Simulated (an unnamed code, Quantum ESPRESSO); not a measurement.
# The work function of Sc(0001), 6 layers, level by level, part 2 of 5

Wanted: work functions and the surface dipole of Sc(0001), 6 layers at several levels, with their cost.

Quantum ESPRESSO 7.5; plane-wave DFT, PBE, GBRV ultrasoft pseudopotentials; geometry and cross-check by the unnamed code with PAW datasets.

So far. Step 2 (Geometry from the unnamed code): The relaxation lowers the energy by 6 meV an atom. Held were the atoms numbered 3 and 4; the forces quoted are those on the free ones.

**3. SCF with pw.x**

The work function is the vacuum level less the Fermi level, so the run needs a vacuum wide enough for a flat potential.

Level of this step: plane-wave DFT, PBE, GBRV ultrasoft pseudopotentials (Quantum ESPRESSO 7.5).

scf.in

```
&control
  prefix = 'scf'
  outdir = './out'
  pseudo_dir = './pseudo'
  calculation = 'scf'
  tprnfor = .true.
/
&system
  ibrav = 0
  nat = 6
  ntyp = 1
  ecutwfc = 40
  ecutrho = 200
  occupations = 'smearing'
  smearing = 'mv'
  degauss = 0.02
/
&electrons
  conv_thr = 1e-07
  mixing_beta = 0.4
  electron_maxstep = 120
  mixing_mode = 'local-TF'
/
ATOMIC_SPECIES
  Sc  44.9559  sc_pbe_v1.uspp.F.UPF
CELL_PARAMETERS angstrom
  3.30999999998470 0.00000000000000 0.00000000000000
  1.65499999999235 2.86654408651325 0.00000000000000
  0.00000000000000 0.00000000000000 29.19035000000000
ATOMIC_POSITIONS crystal
  Sc  0.666666666667 0.666666666667 0.279636901912
  Sc  -0.000000000000 0.000000000000 0.365607859870
  Sc  0.666666666667 0.666666666667 0.454812635000
  Sc  0.000000000000 0.000000000000 0.545187365000
  Sc  0.666666666667 0.666666666667 0.634392152775
  Sc  0.000000000000 -0.000000000000 0.720363067673
K_POINTS automatic
  12 12 1 0 0 0
```

Launch:

```sh
> OMP_NUM_THREADS=1 mpirun -n 4 pw.x -nk 4 -in scf.in > scf.out
```

What it wrote:

```text
Program PWSCF v.7.5 starts
[citation notice left out]

     Parallel version (MPI & OpenMP), running on       4 processor cores
     Number of MPI processes:                 4
     Threads/MPI process:                     1

     MPI processes distributed on     1 nodes
[...]
Current dimensions of program PWSCF are:
     Max number of different atomic species (ntypx) = 10
     Max number of k-points (npk) =  40000
     Max angular momentum in pseudopotentials (lmaxx) =  4
     Message from routine setup:
     using ibrav=0 with symmetry is DISCOURAGED, use correct ibrav instead

     K-points division:     npool     =       4
     Subspace diagonalization in iterative solution of the eigenvalue problem:
     a serial algorithm will be used

     G-vector sticks info
     --------------------
     sticks:   dense  smooth     PW     G-vecs:    dense   smooth      PW
     Sum         547     433    139                89235    64063   11207

     Using Slab Decomposition

     bravais-lattice index     =            0
     lattice parameter (alat)  =       6.2550  a.u.
     unit-cell volume          =    1869.0569 (a.u.)^3
     number of atoms/cell      =            6
     number of atomic types    =            1
     number of electrons       =        66.00
     number of Kohn-Sham states=           40
     kinetic-energy cutoff     =      40.0000  Ry
     charge density cutoff     =     200.0000  Ry
     scf convergence threshold =      1.0E-07
     mixing beta               =       0.4000
     number of iterations used =            8  local-TF  mixing
     Exchange-correlation= SLA  PW   PBE  PBE
                           (   1   4   3   4   0   0   0)

     celldm(1)=   6.254993  celldm(2)=   0.000000  celldm(3)=   0.000000
     celldm(4)=   0.000000  celldm(5)=   0.000000  celldm(6)=   0.000000

     crystal axes: (cart. coord. in units of alat)
               a(1) = (   1.000000   0.000000   0.000000 )
               a(2) = (   0.500000   0.866025   0.000000 )
               a(3) = (   0.000000   0.000000   8.818837 )

     reciprocal axes: (cart. coord. in units 2 pi/alat)
               b(1) = (  1.000000 -0.577350  0.000000 )
               b(2) = (  0.000000  1.154701  0.000000 )
               b(3) = (  0.000000  0.000000  0.113394 )

     PseudoPot. # 1 for Sc read from file:
     ./pseudo/sc_pbe_v1.uspp.F.UPF
     Pseudo is Ultrasoft + core correction, Zval = 11.0
     Generated by new atomic code, or converted to UPF format
     Using radial grid of  849 points,  6 beta functions with:
                l(1) =   0
                l(2) =   0
                l(3) =   1
                l(4) =   1
                l(5) =   2
                l(6) =   2
     Q(r) pseudized with  6 coefficients,  rinner =    1.200   1.200   1.200
                                                       1.200   1.200

     atomic species   valence    mass     pseudopotential
     Sc               11.00    44.95590     Sc( 1.00)

     12 Sym. Ops., with inversion, found ( 6 have fractional translation)

   Cartesian axes

     site n.     atom                  positions (alat units)
         1        Sc     tau(   1) = (   1.0000000   0.5773503   2.4660722  )
         2        Sc     tau(   2) = (   0.0000000   0.0000000   3.2242361  )
         3        Sc     tau(   3) = (   1.0000000   0.5773503   4.0109184  )
         4        Sc     tau(   4) = (   0.0000000   0.0000000   4.8079184  )
         5        Sc     tau(   5) = (   1.0000000   0.5773503   5.5946009  )
         6        Sc     tau(   6) = (   0.0000000   0.0000000   6.3527644  )

     number of k points=    19  Marzari-Vanderbilt smearing, width (Ry)=  0.0200
                       cart. coord. in units 2pi/alat
        k(    1) = (   0.0000000   0.0000000   0.0000000), wk =   0.0138889
        k(    2) = (   0.0000000   0.0962250   0.0000000), wk =   0.0833333
        k(    3) = (   0.0000000   0.1924501   0.0000000), wk =   0.0833333
        k(    4) = (   0.0000000   0.2886751   0.0000000), wk =   0.0833333
        k(    5) = (   0.0000000   0.3849002   0.0000000), wk =   0.0833333
        k(    6) = (   0.0000000   0.4811252   0.0000000), wk =   0.0833333
        k(    7) = (   0.0000000  -0.5773503   0.0000000), wk =   0.0416667
        k(    8) = (   0.0833333   0.1443376   0.0000000), wk =   0.0833333
        k(    9) = (   0.0833333   0.2405626   0.0000000), wk =   0.1666667
        k(   10) = (   0.0833333   0.3367877   0.0000000), wk =   0.1666667
[...]
k(   19) = (   0.3333333  -0.5773503   0.0000000), wk =   0.0277778

     Dense  grid:    89235 G-vectors     FFT dimensions: (  30,  30, 250)

     Smooth grid:    64063 G-vectors     FFT dimensions: (  27,  27, 225)

     Check: negative core charge=   -0.000003

     Initial potential from superposition of free atoms

     starting charge      65.9856, renormalised to      66.0000

     negative rho (up, down):  1.125E-03 0.000E+00
     Starting wfcs are   78 randomized atomic wfcs

     Self-consistent Calculation

     iteration #  1     ecut=    40.00 Ry     beta= 0.40
     Davidson diagonalization with overlap
     ethr =  1.00E-02,  avg # of iterations =  2.0

     negative rho (up, down):  6.270E-05 0.000E+00

     total energy              =    -565.89255119 Ry
     estimated scf accuracy    <       3.90937066 Ry

     iteration #  2     ecut=    40.00 Ry     beta= 0.40
[...]
negative rho (up, down):  1.382E-06 0.000E+00

[...]
total energy              =    -565.80231479 Ry
     estimated scf accuracy    <       1.39492918 Ry

     iteration #  3     ecut=    40.00 Ry     beta= 0.40
[...]
negative rho (up, down):  5.430E-08 0.000E+00

[...]
total energy              =    -565.82087725 Ry
     estimated scf accuracy    <       0.29992188 Ry

     iteration #  4     ecut=    40.00 Ry     beta= 0.40
[...]
negative rho (up, down):  5.119E-07 0.000E+00

[...]
total energy              =    -565.80081913 Ry
     estimated scf accuracy    <       0.44540535 Ry

     iteration #  5     ecut=    40.00 Ry     beta= 0.40
[...]
negative rho (up, down):  6.781E-08 0.000E+00

[...]
negative rho (up, down):  1.435E-06 0.000E+00

[...]
total energy              =    -565.83288300 Ry
     estimated scf accuracy    <       0.25422293 Ry

     iteration # 10     ecut=    40.00 Ry     beta= 0.40
[...]
negative rho (up, down):  1.452E-06 0.000E+00

[...]
total energy              =    -565.83094810 Ry
     estimated scf accuracy    <       0.07240701 Ry

     iteration # 11     ecut=    40.00 Ry     beta= 0.40
[...]
negative rho (up, down):  6.274E-04 0.000E+00

[...]
total energy              =    -565.83243750 Ry
     estimated scf accuracy    <       0.06560377 Ry

     iteration # 12     ecut=    40.00 Ry     beta= 0.40
[...]
negative rho (up, down):  1.718E-03 0.000E+00

[...]
total energy              =    -565.83391705 Ry
     estimated scf accuracy    <       0.02022929 Ry

     iteration # 13     ecut=    40.00 Ry     beta= 0.40
[...]
negative rho (up, down):  5.325E-03 0.000E+00

[...]
total energy              =    -565.83340628 Ry
     estimated scf accuracy    <       0.05034450 Ry

     iteration # 14     ecut=    40.00 Ry     beta= 0.40
[...]
negative rho (up, down):  2.139E-03 0.000E+00

[...]
total energy              =    -565.83224561 Ry
     estimated scf accuracy    <       0.00749730 Ry

[...]
iteration # 20     ecut=    40.00 Ry     beta= 0.40
[...]
negative rho (up, down):  9.473E-04 0.000E+00

[...]
total energy              =    -565.83386713 Ry
     estimated scf accuracy    <       0.00002052 Ry

     iteration # 21     ecut=    40.00 Ry     beta= 0.40
[...]
negative rho (up, down):  9.751E-04 0.000E+00

[...]
total energy              =    -565.83387521 Ry
     estimated scf accuracy    <       0.00004366 Ry

     iteration # 22     ecut=    40.00 Ry     beta= 0.40
[...]
negative rho (up, down):  9.829E-04 0.000E+00

[...]
total energy              =    -565.83387315 Ry
     estimated scf accuracy    <       0.00002433 Ry

     iteration # 23     ecut=    40.00 Ry     beta= 0.40
[...]
negative rho (up, down):  9.673E-04 0.000E+00

[...]
total energy              =    -565.83387393 Ry
     estimated scf accuracy    <       0.00000235 Ry

     iteration # 24     ecut=    40.00 Ry     beta= 0.40
[...]
negative rho (up, down):  9.601E-04 0.000E+00

[...]
total energy              =    -565.83387436 Ry
     estimated scf accuracy    <       0.00000031 Ry

     iteration # 25     ecut=    40.00 Ry     beta= 0.40
[...]
negative rho (up, down):  9.528E-04 0.000E+00

[...]
total energy              =    -565.83387450 Ry
     estimated scf accuracy    <       0.00000159 Ry

     iteration # 26     ecut=    40.00 Ry     beta= 0.40
[...]
negative rho (up, down):  9.497E-04 0.000E+00

[...]
total energy              =    -565.83387438 Ry
     estimated scf accuracy    <       0.00000095 Ry

     iteration # 27     ecut=    40.00 Ry     beta= 0.40
[...]
negative rho (up, down):  9.657E-04 0.000E+00

[...]
End of self-consistent calculation

          k = 0.0000 0.0000 0.0000 (  8019 PWs)   bands (ev):

   -46.3525 -46.3524 -46.0250 -45.9951 -45.8631 -45.8627 -25.0771 -25.0765
   -24.8102 -24.8102 -24.8101 -24.8101 -24.7802 -24.6308 -24.5075 -24.5075
   -24.4797 -24.4797 -24.4648 -24.4179 -24.3375 -24.3375 -24.3372 -24.3372
    -1.5590  -1.1746  -0.5874   0.1770   0.9985   1.5751   3.4851   3.4852
     3.9291   4.1488   4.5066   4.7856   4.7859   4.8033   4.8035   4.9453

          k = 0.0000 0.0962 0.0000 (  8009 PWs)   bands (ev):

   -46.3502 -46.3502 -46.0223 -45.9933 -45.8611 -45.8607 -25.0733 -25.0728
   -24.8298 -24.8293 -24.8145 -24.8144 -24.7735 -24.6318 -24.5217 -24.5127
   -24.5070 -24.4832 -24.4545 -24.4208 -24.3541 -24.3530 -24.3415 -24.3411
    -1.4090  -1.0276  -0.4453   0.3130   1.1286   1.7041   3.5081   3.5109
     3.8127   4.0507   4.4459   4.6601   4.6664   4.7580   4.8732   4.8738

          k = 0.0000 0.1925 0.0000 (  7993 PWs)   bands (ev):

   -46.3441 -46.3440 -46.0146 -45.9882 -45.8555 -45.8552 -25.0633 -25.0631
   -24.8807 -24.8804 -24.8261 -24.8260 -24.7573 -24.6428 -24.5634 -24.5501
   -24.5265 -24.4931 -24.4481 -24.4313 -24.3994 -24.3918 -24.3521 -24.3516
    -0.9737  -0.6034  -0.0384   0.6972   1.4887   2.0542   3.4972   3.5287
     3.5520   3.8605   4.2737   4.3169   4.3344   4.5165   4.7216   4.9065

          k = 0.0000 0.2887 0.0000 (  7983 PWs)   bands (ev):

   -46.3356 -46.3355 -46.0039 -45.9815 -45.8478 -45.8476 -25.0503 -25.0503
   -24.9483 -24.9482 -24.8419 -24.8418 -24.7374 -24.6813 -24.6255 -24.5763
   -24.5450 -24.5070 -24.4609 -24.4595 -24.4455 -24.4258 -24.3667 -24.3660
    -0.3004   0.0439   0.5678   1.2462   1.9681   2.4872   3.2615   3.3578
     3.4540   3.7025   3.8978   3.9548   3.9871   4.4602   4.6318   4.7968

          k = 0.0000 0.3849 0.0000 (  7989 PWs)   bands (ev):

   -46.3272 -46.3271 -45.9926 -45.9753 -45.8401 -45.8400 -25.0393 -25.0392
   -25.0136 -25.0136 -24.8577 -24.8576 -24.7385 -24.7327 -24.6671 -24.5990
   -24.5632 -24.5211 -24.5132 -24.4938 -24.4483 -24.4447 -24.3813 -24.3803
     0.5234   0.8096   1.2393   1.7791   2.3217   2.7135   3.0525   3.1937
     3.3212   3.5350   3.5854   3.7555   3.7864   4.4706   4.6205   4.7017

          k = 0.0000 0.4811 0.0000 (  8003 PWs)   bands (ev):

   -46.3210 -46.3209 -45.9837 -45.9714 -45.8345 -45.8344 -25.0642 -25.0641
   -25.0286 -25.0285 -24.8692 -24.8692 -24.7818 -24.7619 -24.6660 -24.6259
   -24.5763 -24.5448 -24.5316 -24.5085 -24.4580 -24.4522 -24.3920 -24.3907
     1.3466   1.5162   1.7677   2.0624   2.3453   2.5785   2.9139   3.0904
     3.2034   3.3898   3.3963   3.8392   3.8582   4.5722   4.6541   4.7054

[...]
the Fermi energy is     3.4289 ev

!    total energy              =    -565.83387440 Ry
     estimated scf accuracy    <       0.00000006 Ry
     smearing contrib. (-TS)   =      -0.00587855 Ry
     internal energy E=F+TS    =    -565.82799585 Ry

     The total energy is F=E-TS. E is the sum of the following terms:
     one-electron contribution =   -3565.86441003 Ry
     hartree contribution      =    1779.72109069 Ry
     xc contribution           =     -79.82347027 Ry
     ewald contribution        =    1300.13879375 Ry

     convergence has been achieved in  27 iterations

     negative rho (up, down):  9.657E-04 0.000E+00

     Forces acting on atoms (cartesian axes, Ry/au):

     atom    1 type  1   force =     0.00000000    0.00000000    0.00001552
     atom    2 type  1   force =     0.00000000    0.00000000    0.00051614
     atom    3 type  1   force =    -0.00000000   -0.00000000    0.00361419
     atom    4 type  1   force =     0.00000000    0.00000000   -0.00361419
     atom    5 type  1   force =    -0.00000000   -0.00000000   -0.00051614
     atom    6 type  1   force =     0.00000000    0.00000000   -0.00001552

     Total force =     0.005163     Total SCF correction =     0.000824
     SCF correction compared to forces is large: reduce conv_thr to get better values

[...]
=------------------------------------------------------------------------------=
   JOB DONE.
=------------------------------------------------------------------------------=
```

Numbers from this step:

* free energy: -7698.5621 eV
* Fermi energy: 3.429 eV

The run needed 27 iterations to bring the estimated error under 1e-07 Ry; the largest force on any atom, held or free, is 0.09 eV/Å.

**4. Electrostatic potential**

The vacuum level is read from the electrostatic potential (plot_num = 11), averaged over planes.

pot.in

```
&inputpp
  prefix = 'scf'
  outdir = './out'
  filplot = 'pot.dat'
  plot_num = 11
/
```

Launch:

```sh
> OMP_NUM_THREADS=1 mpirun -n 4 pp.x -in pot.in > pot.out
```

What it wrote:

```text
[banner, memory and clock lines left out]
Program POST-PROC v.7.5 starts

          URL

     ./out/scf.save/

     IMPORTANT: XC functional enforced from input :
     Exchange-correlation= PBE
                           (   1   4   3   4   0   0   0)
     Any further DFT definition will be discarded
     Please, verify this is what you really want

     Check: negative core charge=   -0.000003

     negative rho (up, down):  9.657E-04 0.000E+00

     Calling punch_plot, plot_num =  11
     Writing data to file  pot.dat
     Message from routine chdens:
     namelist plot not found or invalid, exiting
```

Numbers from this step:

```
work function of the upper face                                       : 3.521 eV
slope of the potential above                                          : 0.002237 eV/Å
upper vacuum line continued to the top atoms, over the Fermi level    : 3.509 eV
work function of the lower face                                       : 3.521 eV
slope of the potential below                                          : -0.001511 eV/Å
lower vacuum line continued to the bottom atoms, over the Fermi level : 3.512 eV
```

The potential energy, planar mean oscillates, so the rows of the table below give means over windows of 2.57 Å about each position, cut where the curve ends. Its maxima inside the range that stand out by 2 % of the span (Å: eV): 9.5: 0.401, 12.0: 0.608, 14.6: 0.794, 17.2: 0.607, 19.7: 0.401. Its minima: 8.2: -12.7, 10.6: -12.2, 13.3: -12.5, 15.9: -12.5, 18.6: -12.2, 21.0: -12.7.

Electrostatic potential energy of an electron; zero at the Fermi level. Potential energy, planar mean against z; means over each step:

| z (Å) | potential energy, planar mean (eV) |
| --- | --- |
| 1.28 | 3.52 |
| 3.85 | 3.50 |
| 6.42 | 0.815 |
| 8.99 | -5.64 |
| 11.56 | -5.16 |
| 14.13 | -5.10 |
| 16.70 | -5.25 |
| 19.27 | -5.45 |
| 21.84 | -4.29 |
| 24.41 | 3.41 |
| 26.98 | 3.52 |

Electrostatic potential energy in the ca plane at fractional y = 0.000, with atoms of Sc within 0.2 Å of it. With pseudopotentials it is smooth inside the atoms' cores, unlike the true potential.

Ten even steps from '0' (-54 eV) to '9' (4 eV), each cell a mean:
```
41015899999998620037999999986200378999999999
74347899999999853468999999998533689999999999
88788999888999987789999888999877899999999999
99999998877899999999998778999999999999999999
99999998877899999999998778999999999999999999
98889999888899988899998888999888899999999999
86568999989999865578999999998755789999999999
52126899999999731147999999997311478999999999
40004899999998610026999999986100268999999999
```
Columns run along c (16.0 Å, from fractional 0.34 to 0.89 of the cell; values clipped at the 3rd and 97th percentile), rows up along a (3.3 Å). Atoms in or near the plane, at fractional coordinates: Sc at (0.37, 0.00), Sc at (0.55, 0.00), Sc at (0.72, 0.00).

A straight line through the vacuum has a slope of 2 meV/Å; the tail of the density may enter that fit.

**5. Macroscopic average**

A running mean over one period damps the atomic wiggles and leaves the mean of this pseudopotential's potential.

avg.in

```
1
pot.dat
1.0
443
3
4.9852297976
```

Launch:

```sh
> OMP_NUM_THREADS=1 average.x < avg.in > avg.out
```

What it wrote:

```text
[banner, memory and clock lines left out]
Program AVERAGE v.7.5 starts

          URL

     Reading header from file  pot.dat
     Reading data from file  pot.dat
     Output written to file avg.dat

[...]
```

Numbers from this step:

```
average.x's running mean inside the slab, on the run's own zero                  : -1.772 eV
mean potential by an exact Fourier window inside the slab, on the run's own zero : -1.773 eV
```

The potential energy (planar mean) oscillates, so the rows of the table below give means over windows of 2.57 Å about each position, cut where the curve ends. Its maxima inside the range that stand out by 2 % of the span (Å: eV): 9.4: 0.418, 12.0: 0.634, 14.6: 0.782, 17.2: 0.634, 19.8: 0.418. Its minima: 8.2: -12.7, 10.7: -12.3, 13.2: -12.5, 15.9: -12.5, 18.5: -12.3, 21.0: -12.7.

Electrostatic potential energy of an electron; zero at the Fermi level; window 2.6381 Å. The potential energy by z; means over each step:

| z (Å) | planar mean (eV) | running mean (eV) |
| --- | --- | --- |
| 1.28 | 3.52 | 3.52 |
| 3.85 | 3.50 | 3.47 |
| 6.42 | 0.819 | -0.113 |
| 8.99 | -5.64 | -5.57 |
| 11.56 | -5.16 | -5.22 |
| 14.13 | -5.10 | -5.18 |
| 16.70 | -5.25 | -5.24 |
| 19.27 | -5.45 | -5.45 |
| 21.84 | -4.30 | -3.10 |
| 24.41 | 3.41 | 3.23 |
| 26.98 | 3.52 | 3.52 |

Where the running mean is not flat inside, average.x's window, rounded to the grid, doesn't match the spacings there.

[end of part 2 of 5]

[Logs are printed without paths, hosts, clocks, repeated set-up lines and the standing remarks that a program may print on its own settings, such as how far it seeks lower states.]

[Hosts, paths, dates, database ids (printed as entryN), source tags and the programs' standing remarks are cut or masked in the printed files.]

[Maps of the electrostatic potential energy from the unnamed code leave out the sawtooth potential of an applied field or a dipole correction, so their vacuum need not be flat; planar profiles and work functions include it.]
